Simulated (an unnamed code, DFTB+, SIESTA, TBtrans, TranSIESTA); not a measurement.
**Green-function transport: 1,5-pentanedithiolate between two C chains**

A study of how the conductance of 1,5-pentanedithiolate between two C chains changes with the level of theory. The current runs along the third cell vector; the first and last atoms are layers of the leads.

Calculated with SIESTA 5.4.2, TranSIESTA 5.4.2, TBtrans 5.4.2, the unnamed code and DFTB+ 25.1 with libNEGF; PBE, numerical atomic orbitals (DZP), PseudoDojo norm-conserving files converted to PSML; other levels are named step by step, in the first sound run; inputs show where later runs differ.

### Step 1. The starting structure

The cell holds 33 atoms: 21 C, 2 S and 10 H. Cell: a = 11.268 Å, b = 11.037 Å, c = 28.819 Å, α = 90.0°, β = 90.0°, γ = 90.0°. Regions: left electrode layer, 6 atoms (6 C); scattering region, 21 atoms (9 C, 2 S and 10 H); right electrode layer, 6 atoms (6 C). Vacuum lies along a and b. The structure's axis is c.

Structure file:

```xyz
33
Lattice="11.2677 0.0000 0.0000 0.0000 11.0372 0.0000 0.0000 0.0000 28.8192" Properties=species:S:1:pos:R:3
C     5.6339    5.5186    0.6400
C     5.6339    5.5186    1.9200
C     5.6339    5.5186    3.2000
C     5.6339    5.5186    4.4800
C     5.6339    5.5186    5.7600
C     5.6339    5.5186    7.0400
C     5.6339    5.5186    8.3200
C     5.6339    5.5186    9.6000
S     6.3408    4.1296   10.3959
H     8.0143    5.0218   11.8643
H     8.0141    3.2500   11.8691
C     7.3716    4.1360   11.8902
C     6.5023    4.1381   13.1449
H     5.8539    5.0233   13.1528
H     5.8512    3.2549   13.1531
H     8.0177    5.0192   14.4096
C     7.3656    4.1372   14.4096
H     8.0158    3.2537   14.4096
H     5.8511    3.2549   15.6661
H     5.8539    5.0233   15.6664
C     6.5023    4.1381   15.6744
C     7.3716    4.1360   16.9290
H     8.0141    3.2500   16.9501
H     8.0143    5.0218   16.9550
S     6.3408    4.1296   18.4234
C     5.6339    5.5186   19.2192
C     5.6339    5.5186   20.4992
C     5.6339    5.5186   21.7792
C     5.6339    5.5186   23.0592
C     5.6339    5.5186   24.3392
C     5.6339    5.5186   25.6192
C     5.6339    5.5186   26.8992
C     5.6339    5.5186   28.1792
```

### Step 2. Bulk run of the lead

The half-infinite leads enter through self-energies, which come from the Hamiltonian of one bulk principal layer. This run also gives the lead's Fermi level, to which the junction is matched.

ELEC.fdf

```
SystemLabel ELEC
NumberOfAtoms 6
NumberOfSpecies 3
%block ChemicalSpeciesLabel
  1 6 C
  2 16 S
  3 1 H
%endblock ChemicalSpeciesLabel
LatticeConstant 1.0 Ang
%block LatticeVectors
  11.267724 0.000000 0.000000
  0.000000 11.037200 0.000000
  0.000000 0.000000 7.680000
%endblock LatticeVectors
AtomicCoordinatesFormat Ang
%block AtomicCoordinatesAndAtomicSpecies
  5.633862 5.518600 0.640000 1
  5.633862 5.518600 1.920000 1
  5.633862 5.518600 3.200000 1
  5.633862 5.518600 4.480000 1
  5.633862 5.518600 5.760000 1
  5.633862 5.518600 7.040000 1
%endblock AtomicCoordinatesAndAtomicSpecies
XC.Functional GGA
XC.Authors PBE
PAO.BasisSize DZP
PAO.EnergyShift 0.01 Ry
PAO.SplitNorm 0.15
Mesh.Cutoff 250 Ry
ElectronicTemperature 300 K
Spin non-polarized
MaxSCFIterations 200
SCF.MustConverge true
SCF.DM.Tolerance 0.0001
SCF.H.Tolerance 0.001 eV
SCF.Mixer.Method Pulay
SCF.Mixer.Weight 0.1
SCF.Mixer.History 10
WriteMullikenPop 1
%block kgrid.MonkhorstPack
  1 0 0 0.0
  0 1 0 0.0
  0 0 40 0.0
%endblock kgrid.MonkhorstPack
Diag.ParallelOverK true
TS.HS.Save true
```

The run is started by

```sh
$ OMP_NUM_THREADS=1 mpirun -n 2 siesta ELEC.fdf > dzp.lead.out
```

Output:

```text
[set-up: chosen lines alone; mixer, timer, moment and ruler lines and repeats of a warning are left out throughout]
                           *  WELCOME TO SIESTA  *
reinit: Reading from file ELEC.fdf
reinit: System Label: ELEC
%block PAO.Basis                 # Define Basis set
# WARNING: This information might be incomplete!
C                     2                    # Species label, number of l-shells
 n=2   0   2                         # n, l, Nzeta
   4.484      3.048
   1.000      1.000
 n=2   1   2 P   1                   # n, l, Nzeta, Polarization, NzetaPol
   5.436      3.692
   1.000      1.000
S                     2                    # Species label, number of l-shells
 n=3   0   2                         # n, l, Nzeta
   4.449      3.085
   1.000      1.000
 n=3   1   2 P   1                   # n, l, Nzeta, Polarization, NzetaPol
   5.501      3.851
   1.000      1.000
H                     1                    # Species label, number of l-shells
 n=1   0   2 P   1                   # n, l, Nzeta, Polarization, NzetaPol
   5.233      3.529
   1.000      1.000
%endblock PAO.Basis
siesta: System type = chain
initatomlists: Number of atoms, orbitals, and projectors:      6    78    48
redata: Spin configuration                          = none
redata: Mesh Cutoff                                 =   250.0000 Ry
redata: Max. number of SCF Iter                     =      200
Total number of electrons:    24.000000
siesta: k-grid: Number of k-points = 21
Attempting to read DM from file... Failed...
InitMesh: MESH = 108 x 108 x 80 = 933120
InitMesh: Mesh cutoff (required, used) =   250.000   253.908 Ry
[...]
iscf     Eharris(eV)        E_KS(eV)     FreeEng(eV)     dDmax    Ef(eV) dHmax(eV)
   scf:    1     -981.217894     -973.692773     -973.696459  1.930720 -6.344976  3.843579
   scf:    2     -973.997900     -973.847392     -973.851077  0.010754 -6.100398  3.266626
   scf:    3     -974.534962     -974.262700     -974.266381  0.067544 -4.752380  0.082647
   scf:    4     -974.116553     -974.200697     -974.204379  0.031269 -5.411395  1.290989
   scf:    5     -974.304365     -974.263127     -974.266807  0.028320 -4.829406  0.020287
mix: Pulay -- inversion failed, > SVD [rank/size] 2 / 4
   scf:    6     -974.263148     -974.263140     -974.266821  0.000471 -4.819753  0.000459
   scf:    7     -974.263140     -974.263140     -974.266821  0.000014 -4.819796  0.000468
SCF Convergence by DM+H criterion
max |DM_out - DM_in|         :     0.0000138756
max |H_out - H_in|      (eV) :     0.0004680332
SCF cycle converged after 7 iterations
[...]
siesta: E_KS(eV) =             -974.2631
[...]
Max    0.004647    constrained
[...]
siesta: Final energy (eV):
siesta:  Band Struct. =    -314.235903
siesta:       Kinetic =     656.701362
siesta:       Hartree =    1503.520934
siesta:         Edftu =       0.000000
siesta:       Eso     =       0.000000
siesta:    Ext. field =       0.000000
siesta:         Exch. =    -314.769944
siesta:         Corr. =     -28.551910
siesta:     Bulk bias =       0.000000
siesta:   Exch.-corr. =    -343.321854
siesta:  Ion-electron =   -3604.421611
siesta:       Ion-ion =     813.258029
siesta:       Ekinion =       0.000000
siesta: D3 dispersion =       0.000000
siesta:         Total =    -974.263140
siesta:         Fermi =      -4.819796
[...]
WARNING: BASIS_ENTHALPY and BASIS_HARRIS_ENTHALPY files are deprecated. They will be removed in future releases.
[...]
Mulliken Atomic Populations:
Atom #   charge [q] valence [e]  Species
     1     0.000025    3.999975  C
     2    -0.000050    4.000050  C
     3     0.000025    3.999975  C
     4     0.000025    3.999975  C
     5    -0.000050    4.000050  C
     6     0.000025    3.999975  C
--------------------
 Total    -0.000000
[...]
Job completed
Job completed
```

It took 5.9 s on 2 MPI ranks of Intel Xeon Platinum 8559C (Emerald Rapids), shared host; peak memory 0.45 GiB.

Numbers from this step:

```yaml
free_energy: -974.2668 eV
fermi_energy: -4.820 eV
orbitals: 78
largest_coupling_past_the_next_principal_layer: 0 eV
```

SIESTA lists orbital radii in bohr. The longest on the lead's atoms, 5.44 bohr, is 2.88 Å, so two such orbitals overlap up to 5.75 Å; the nearest atoms of layers two apart are 8.96 Å apart. The projectors of the pseudopotentials let the Hamiltonian reach a little farther than the overlap.

A principal layer may touch only the next one. The stored Hamiltonian has no element past the next layer.

### Step 3. The junction at zero bias, case PBE, DZP

This step: PBE, numerical atomic orbitals (DZP), PseudoDojo norm-conserving files converted to PSML; open system by non-equilibrium Green functions (TranSIESTA 5.4.2).

Now the junction itself. A periodic cycle gives a start, then the density is found from Green functions with open boundaries, summed on a complex contour that starts below the deepest valence shell.

DEV.fdf

```
SystemLabel DEV
NumberOfAtoms 33
NumberOfSpecies 3
%block ChemicalSpeciesLabel
  1 6 C
  2 16 S
  3 1 H
%endblock ChemicalSpeciesLabel
LatticeConstant 1.0 Ang
%block LatticeVectors
  11.267724 0.000000 0.000000
  0.000000 11.037200 0.000000
  0.000000 0.000000 28.819213
%endblock LatticeVectors
AtomicCoordinatesFormat Ang
%block AtomicCoordinatesAndAtomicSpecies
  5.633862 5.518600 0.640000 1
  5.633862 5.518600 1.920000 1
  5.633862 5.518600 3.200000 1
  5.633862 5.518600 4.480000 1
  5.633862 5.518600 5.760000 1
  5.633862 5.518600 7.040000 1
  5.633862 5.518600 8.320000 1
  5.633862 5.518600 9.600000 1
  6.340833 4.129603 10.395851 2
  8.014311 5.021763 11.864258 3
  8.014085 3.250012 11.869114 3
  7.371586 4.136018 11.890218 1
  6.502339 4.138082 13.144855 1
  5.853931 5.023326 13.152794 3
  5.851157 3.254854 13.153084 3
  8.017724 5.019171 14.409606 3
  7.365619 4.137176 14.409608 1
  8.015751 3.253722 14.409609 3
  5.851149 3.254866 15.666130 3
  5.853942 5.023339 15.666425 3
  6.502340 4.138088 15.674361 1
  7.371588 4.136012 16.928998 1
  8.014079 3.250000 16.950098 3
  8.014321 5.021750 16.954961 3
  6.340835 4.129602 18.423365 2
  5.633862 5.518600 19.219213 1
  5.633862 5.518600 20.499213 1
  5.633862 5.518600 21.779213 1
  5.633862 5.518600 23.059213 1
  5.633862 5.518600 24.339213 1
  5.633862 5.518600 25.619213 1
  5.633862 5.518600 26.899213 1
  5.633862 5.518600 28.179213 1
%endblock AtomicCoordinatesAndAtomicSpecies
XC.Functional GGA
XC.Authors PBE
PAO.BasisSize DZP
PAO.EnergyShift 0.01 Ry
PAO.SplitNorm 0.15
Mesh.Cutoff 250 Ry
ElectronicTemperature 300 K
Spin non-polarized
MaxSCFIterations 200
SCF.MustConverge true
SCF.DM.Tolerance 0.002
SCF.H.Tolerance 0.03 eV
TS.SCF.DM.Tolerance 0.0001
TS.SCF.H.Tolerance 2.205e-04 Ry
SCF.Mixer.Method Pulay
SCF.Mixer.Weight 0.1
SCF.Mixer.History 10
WriteMullikenPop 1
%block kgrid.MonkhorstPack
  1 0 0 0.0
  0 1 0 0.0
  0 0 6 0.0
%endblock kgrid.MonkhorstPack
%block TS.Elecs
  Left
  Right
%endblock TS.Elecs
%block TS.Elec.Left
  HS ELEC.TSHS
  chemical-potential Left
  semi-inf-direction -A3
  electrode-position 1
  bulk true
  Eta 0.0001 eV
  Out-of-core true
  tbt.Out-of-core false
%endblock TS.Elec.Left
%block TS.Elec.Right
  HS ELEC.TSHS
  chemical-potential Right
  semi-inf-direction +A3
  electrode-position end -1
  bulk true
  Eta 0.0001 eV
  Out-of-core true
  tbt.Out-of-core false
%endblock TS.Elec.Right
%block TS.ChemPots
  Left
  Right
%endblock TS.ChemPots
%block TS.ChemPot.Left
  mu V/2
  contour.eq
    begin
      C-Left
      T-Left
    end
%endblock TS.ChemPot.Left
%block TS.Contour.C-Left
  part circle
  from -40.0 eV + V/2 to -10 kT + V/2
  points 25
  method g-legendre
%endblock TS.Contour.C-Left
%block TS.Contour.T-Left
  part tail
  from prev to inf
  points 10
  method g-fermi
%endblock TS.Contour.T-Left
%block TS.ChemPot.Right
  mu -V/2
  contour.eq
    begin
      C-Right
      T-Right
    end
%endblock TS.ChemPot.Right
%block TS.Contour.C-Right
  part circle
  from -40.0 eV - V/2 to -10 kT - V/2
  points 25
  method g-legendre
%endblock TS.Contour.C-Right
%block TS.Contour.T-Right
  part tail
  from prev to inf
  points 10
  method g-fermi
%endblock TS.Contour.T-Right
TS.Elecs.Neglect.Principal true
TS.Contours.Eq.Pole 2.5 eV
%block TS.Contours.nEq
  neq
%endblock TS.Contours.nEq
%block TS.Contour.nEq.neq
  part line
  from -|V|/2 - 5 kT to |V|/2 + 5 kT
  delta 0.02 eV
  method mid-rule
%endblock TS.Contour.nEq.neq
SaveElectrostaticPotential true
DM.UseSaveDM true
SolutionMethod transiesta
TS.Voltage 0 eV
TS.SCF.dQ.Converge false
TS.Contours.nEq.Eta 0.005 eV
```

The run is started by

```sh
$ OMP_NUM_THREADS=1 mpirun -n 2 siesta DEV.fdf > dzp.scf0.out
```

Output:

```text
[set-up: chosen lines alone; mixer, timer, moment and ruler lines and repeats of a warning are left out throughout]
                           *  WELCOME TO SIESTA  *
reinit: Reading from file DEV.fdf
reinit: System Label: DEV
# WARNING: This information might be incomplete!
siesta: System type = chain
initatomlists: Number of atoms, orbitals, and projectors:     33   349   254
redata: Spin configuration                          = none
redata: Mesh Cutoff                                 =   250.0000 Ry
redata: Max. number of SCF Iter                     =      200
Total number of electrons:   106.000000
siesta: k-grid: Number of k-points = 4
ts: Voltage                                         =    0.0000 Volts
ts: Electronic temperature                          =  300.000000 K
ts: Solution method                                 =    BTD
ts:           >> Electrodes <<
ts: >> Left
ts:   Semi-infinite direction for electrode         = negative wrt. E3
ts:   Chemical shift                                =    0.000000 eV
ts:   Electronic temperature                        =  300.000000 K
ts:   Bulk H, S in electrode region                 =    T
ts: >> Right
ts:   Semi-infinite direction for electrode         = positive wrt. E3
ts:   Chemical shift                                =    0.000000 eV
ts:   Electronic temperature                        =  300.000000 K
ts:   Bulk H, S in electrode region                 =    T
ts:            >> Residual contour <<
ts:    Number of poles                              =   16
ts:          >> Equilibrium contour <<
 Left principal cell is perfect!
 Right principal cell is perfect!
Attempting to read DM, EDM from TSDE file... Failed...
Attempting to read DM from file... Failed...
transiesta: Initialization run using siesta
InitMesh: MESH = 108 x 108 x 288 = 3359232
InitMesh: Mesh cutoff (required, used) =   250.000   253.908 Ry
[...]
iscf     Eharris(eV)        E_KS(eV)     FreeEng(eV)     dDmax    Ef(eV) dHmax(eV)
   scf:    1    -4134.367344    -4149.256364    -4149.308279  1.935052 -5.668507 16.687167
   scf:    2    -4169.034344    -4168.358928    -4168.359333  0.464975 -5.985571  7.715984
   scf:    3    -4170.733466    -4169.678868    -4169.679336  0.015151 -5.791883  5.632736
   scf:    4    -4172.820941    -4171.602530    -4171.603111  0.057232 -5.235724  1.878586
   scf:    5    -4172.112294    -4171.964792    -4171.965808  0.043058 -4.856681  1.029032
   scf:    6    -4172.088296    -4172.061427    -4172.063477  0.018969 -4.696043  0.458733
   scf:    7    -4172.090544    -4172.084139    -4172.086397  0.006968 -4.660012  0.107994
   scf:    8    -4172.084691    -4172.085392    -4172.087688  0.002715 -4.664216  0.117203
   scf:    9    -4172.088086    -4172.087052    -4172.089353  0.001313 -4.661919  0.051980
   scf:   10    -4172.088020    -4172.087600    -4172.089982  0.001742 -4.668307  0.015506
SCF Convergence by DM+H criterion
max |DM_out - DM_in|         :     0.0017422180
max |H_out - H_in|      (eV) :     0.0155060859
SCF cycle converged after 10 iterations
[...]
*  WELCOME TO TRANSIESTA  *
[...]
transiesta: Charge distribution, target =    106.00000
Total charge                  [Q]  :    106.00000
Device                        [D]  :     56.29357
Left                          [E1] :    22.48837
Left                 / device [C1] :     1.56665
Right                         [E2] :    22.48833
Right                / device [C2] :     1.56665
Other                         [O]  :      1.59643
Excess charge                [dQ]  :  1.13687E-13
ts-q:         D        E1        C1        E2        C2         dQ
ts-q:    56.607    22.488     1.557    22.488     1.558  0.294E+00
[...]
iscf     Eharris(eV)        E_KS(eV)     FreeEng(eV)     dDmax    Ef(eV) dHmax(eV)
ts-scf:    1    -5410.809358    -5407.205191    -5407.205191  0.188507 -4.668307  2.121999
ts-q:    55.970    22.488     1.346    22.488     1.340 -0.770E+00
ts-scf:    2    -5369.154809    -5389.792431    -5389.792431  0.357298 -4.668307  4.738079
ts-q:    56.331    22.488     1.569    22.488     1.570  0.428E-01
ts-scf:    3    -5417.624252    -5404.324688    -5404.324688  0.311123 -4.668307  0.416238
ts-q:    56.279    22.488     1.562    22.488     1.559 -0.268E-01
ts-scf:    4    -5401.759689    -5403.063196    -5403.063196  0.037878 -4.668307  0.213800
ts-q:    56.280    22.488     1.557    22.488     1.571 -0.187E-01
ts-scf:    5    -5403.162456    -5403.114617    -5403.114617  0.017687 -4.668307  0.385293
ts-q:    56.284    22.488     1.566    22.488     1.566 -0.112E-01
ts-scf:    6    -5403.328931    -5403.222607    -5403.222607  0.013356 -4.668307  0.139572
ts-q:    56.300    22.488     1.570    22.488     1.570  0.133E-01
ts-scf:    7    -5403.911912    -5403.564779    -5403.564779  0.009371 -4.668307  0.056298
ts-q:    56.283    22.488     1.566    22.488     1.565 -0.129E-01
ts-scf:    8    -5402.684943    -5403.129562    -5403.129562  0.009333 -4.668307  0.128548
ts-q:    56.305    22.488     1.572    22.488     1.572  0.211E-01
ts-scf:    9    -5404.252153    -5403.687712    -5403.687712  0.011727 -4.668307  0.104559
ts-q:    56.299    22.488     1.571    22.488     1.571  0.132E-01
ts-scf:   10    -5403.462951    -5403.576509    -5403.576509  0.003477 -4.668307  0.053888
ts-q:    56.295    22.488     1.568    22.488     1.568  0.447E-02
ts-scf:   11    -5403.266192    -5403.422665    -5403.422665  0.003174 -4.668307  0.007208
ts-q:    56.294    22.488     1.568    22.488     1.568  0.392E-02
ts-scf:   12    -5403.412154    -5403.417488    -5403.417488  0.000580 -4.668307  0.009451
ts-q:    56.295    22.488     1.569    22.488     1.569  0.509E-02
ts-scf:   13    -5403.461750    -5403.439456    -5403.439456  0.000459 -4.668307  0.001741
ts-q:    56.295    22.488     1.569    22.488     1.569  0.528E-02
ts-scf:   14    -5403.444740    -5403.442073    -5403.442073  0.000098 -4.668307  0.000307
SCF Convergence by DM+H criterion
max |DM_out - DM_in|         :     0.0000980025
max |H_out - H_in|      (eV) :     0.0003070985
     Q(TS) - Q(dev)          :     0.0052788138
SCF cycle converged after 14 iterations
[...]
siesta: E_KS(eV) =            -4172.2666
[...]
Max    2.765546    constrained
[...]
Max    2.765546    constrained
[...]
transiesta: Charge distribution, target =    106.00000
Total charge                  [Q]  :    106.00528
Device                        [D]  :     56.29489
Left                          [E1] :    22.48837
Left                 / device [C1] :     1.56862
Right                         [E2] :    22.48833
Right                / device [C2] :     1.56864
Other                         [O]  :      1.59643
Excess charge                [dQ]  :  5.27881E-03
[...]
siesta: Final energy (eV):
siesta:  Band Struct. =   -1348.103043
siesta:       Kinetic =    2672.181374
siesta:       Hartree =    6785.321378
siesta:         Edftu =       0.000000
siesta:       Eso     =       0.000000
siesta:    Ext. field =       0.000000
siesta:         Exch. =   -1351.934465
siesta:         Corr. =    -123.931745
siesta:     Bulk bias =       0.000000
siesta:   Exch.-corr. =   -1475.866210
siesta:  Ion-electron =  -15986.797583
siesta:       Ion-ion =    3832.894470
siesta:       Ekinion =       0.000000
siesta: D3 dispersion =       0.000000
siesta:         Total =   -4172.266571
ts:         E-dN  =       0.000000
ts:     Band Stru =    -753.851989
ts:       Kinetic =    1379.417234
ts:      Ion-elec =  -15925.208944
ts:         Total =   -5403.442073
siesta:         Fermi =      -4.668307
[...]
WARNING: BASIS_ENTHALPY and BASIS_HARRIS_ENTHALPY files are deprecated. They will be removed in future releases.
[...]
dhscf: Vacuum level (max, mean) =   -0.016793   -0.327979 eV
[...]
Job completed
Job completed
```

It took 51 s on 2 MPI ranks; peak memory 0.81 GiB.

Numbers from this step:

```
orbitals                         : 349
excess charge of the open region : 0.00528 e
```

The open region is not held to a fixed charge; it ends 0.0053 electron over neutrality, which is small. The largest force on an atom between the electrode layers and over 3 Å from them is 2.4 eV/Å, so this geometry lies well off its minimum at this level.

[end of part 1 of 7]

[Logs are printed without paths, hosts, clocks, repeated set-up lines and the standing remarks that a program may print on its own settings, such as how far it seeks lower states.]

[Hosts, paths, dates, database ids (printed as entryN), source tags and the programs' standing remarks are cut or masked in the printed files.]

[The hand estimate by Mott's formula is printed only where it lies within 25 % of the full integral.]
